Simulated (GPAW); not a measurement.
Computed results, one entry a study.

## Ballistic transport through a carbon nanotube (5, 5); one C replaced by O, cheap and dear

The cell holds 240 atoms: 239 C and 1 O. Its edges and angles: a = 14.780 Å, b = 14.780 Å, c = 29.514 Å, α = 90.0°, β = 90.0°, γ = 90.0°. Regions: left lead, 100 atoms (100 C); channel, 40 atoms (39 C and 1 O); right lead, 100 atoms (100 C). Vacuum lies along a and b. The structure is stacked along c, and the current runs across the ab planes.

- method: GPAW LCAO, PAW setups; Landauer transmission from Green's functions with principal layers (ASE), zero bias (and 1 further level or step)
- program: GPAW 26.7.0
- settings of one run: szp(dzp) basis, PBE, grid spacing 0.18 Å, smearing width 0.1 eV, energies (-2, 2, 0.05) eV, broadening 0.0001 eV, 1×1×3 SCF mesh, 15 k-points along the leads, period 7.37854 Å, temperature 77 K, bias (0.1, 0.2, 0.5, 1, 1.5, 2) V, repeats 2
- cost: 4 runs, 3.4 h in all on 1 thread of Arm Neoverse V2, shared host (the runs of this entry)
- notes: The geometry was built from estimated bond lengths and not relaxed, so the numbers describe this model structure. The currents use the zero-bias T(E) throughout, which holds only while the bias is small against the distance to the nearest feature.
- conductance: 1.15 G₀
- transmission at the Fermi level, mean of the spins: 1.15
- thermopower: -2.62 μV/K

In the szp basis the junction conducts 1.15 G₀ at 77 K, with T = 1.15 a spin at the Fermi level; the sz basis reaches that conductance within 10 %. At the Fermi level two eigenchannels carry the current (1.00 and 0.15).

[Hosts, paths, dates, database ids (printed as entryN), source tags and the programs' standing remarks are cut or masked in the printed files.]
